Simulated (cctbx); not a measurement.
# What is wrong with this refinement?

Cell a = 3.4680 Å, b = 20.2670 Å, c = 3.4130 Å, α = 90.00°, β = 90.00°, γ = 90.00°; space group Cmmm (no. 65).

The data are simulated with cctbx, not measured: Mo Kα, λ = 0.71073 Å, to d = 0.7 Å, 50 % of the full sphere, strongest reflection 5000 counts, noise from counting, a 3 % proportional error and a noise floor of 4 counts (s.d.); no absorption, and some extinction, which the refinements don't model.

An anisotropic refinement with weights 1/σ² prints:

```text
Rint 0.032, 16 unique reflections to 2.03 A
cycle     R1     wR2    GooF  max shift (A)
   1  0.0232  0.0501   6.065   0.06697
   5  0.0000  0.0000   0.002   0.00001
final R1 0.0000 wR2 0.0000 GooF 0.000  parameters 15  data/parameter 1.1
atom        x        y        z      Ueq    occ   su(xyz)  su(Uiso or U11)
Hf1    0.00000  0.17582  0.00000   0.0072  1.000  0.00000  0.0000  NPD
Hf2    0.00000  0.00000  0.00000   0.0163  1.000  0.00000  0.0000
Sc1    0.00000  0.42227  0.50000   0.0141  1.000  0.00000  0.0000  NPD
B1     0.00000  0.28144  0.50000  -0.0717  1.000  0.00000  0.0000  NPD
difference map: max 0.00 min -0.00 rms 0.00
Q1    0.0000  0.1251  0.5000    4    0.00  1.98 A from Sc1
Q2    0.0000  0.2500  0.0000    4    0.00  1.50 A from Hf1
Q3    0.2500  0.2500  0.0000    4    0.00  1.74 A from Hf1
Q4    0.0000  0.4105  0.0000    4    0.00  1.72 A from Sc1
Q5    0.0000  0.5000  0.5000    2    0.00  1.58 A from Sc1
Q6    0.0000  0.0000  0.0000    2    0.00  0.00 A from Hf2
```

**Question.** Can this result stand? If not, what is the likely fault?

Mend it. The fault: data cut at low resolution. Against the right model at the same level, R1 goes from 0.0189 to 0.0000 and GooF from 1.18 to 0.00, U of B1 shrinks from 0.0066 to -0.0717 Å², U of Hf2 swells from 0.0023 to 0.0163 Å², U of Sc1 swells from 0.0039 to 0.0141 Å² and U of Hf1 swells from 0.0028 to 0.0072 Å². The atoms are right, but there are too few data for the parameters: R1 flatters and the s.u.s grow. Data per parameter fall from 15.3 to 1.1.

The compound is Hf3Sc2B2. The right model at the same level gives:

```text
Rint 0.033, 230 unique reflections to 0.70 A
cycle     R1     wR2    GooF  max shift (A)
   1  0.0200  0.0450   1.264   0.00129
   3  0.0189  0.0421   1.183   0.00005
final R1 0.0189 wR2 0.0421 GooF 1.183  parameters 15  data/parameter 15.3
atom        x        y        z      Ueq    occ   su(xyz)  su(Uiso or U11)
Hf1    0.00000  0.17571  0.00000   0.0028  1.000  0.00002  0.0002
Hf2    0.00000  0.00000  0.00000   0.0023  1.000  0.00000  0.0003
Sc1    0.00000  0.42177  0.50000   0.0039  1.000  0.00010  0.0009
B1     0.00000  0.27796  0.50000   0.0066  1.000  0.00065  0.0066  NPD
difference map: max 2.05 min -4.93 rms 0.47
Q1    0.2549  0.0000  0.0000    4    2.05  0.88 A from Hf2
Q2    0.1046  0.3053  0.5000    8    1.52  0.66 A from B1
Q3    0.2043  0.0840  0.5000    8    1.47  1.03 A from Sc1
Q4    0.0000  0.0740  0.2477    8    1.37  1.72 A from Hf2
Q5    0.0000  0.5000  0.5000    2    1.30  1.59 A from Sc1
Q6    0.2002  0.0000  0.5000    4    1.29  1.84 A from Hf2
```

This is a model crystal, built by substitution and not relaxed, with assumed displacement parameters.

Measured cost of the runs behind these results (cctbx, Hf3Sc2B2), all on 1 thread of Arm Neoverse V2, shared host:

| run | wall time |
| --- | --- |
| refinement | 0.39 s |
| refinement (altered settings) | 0.47 s |

[Middle refinement cycles are left out of these outputs.]

[Logs are printed without paths, hosts, clocks, repeated set-up lines and the standing remarks that a program may print on its own settings, such as how far it seeks lower states.]
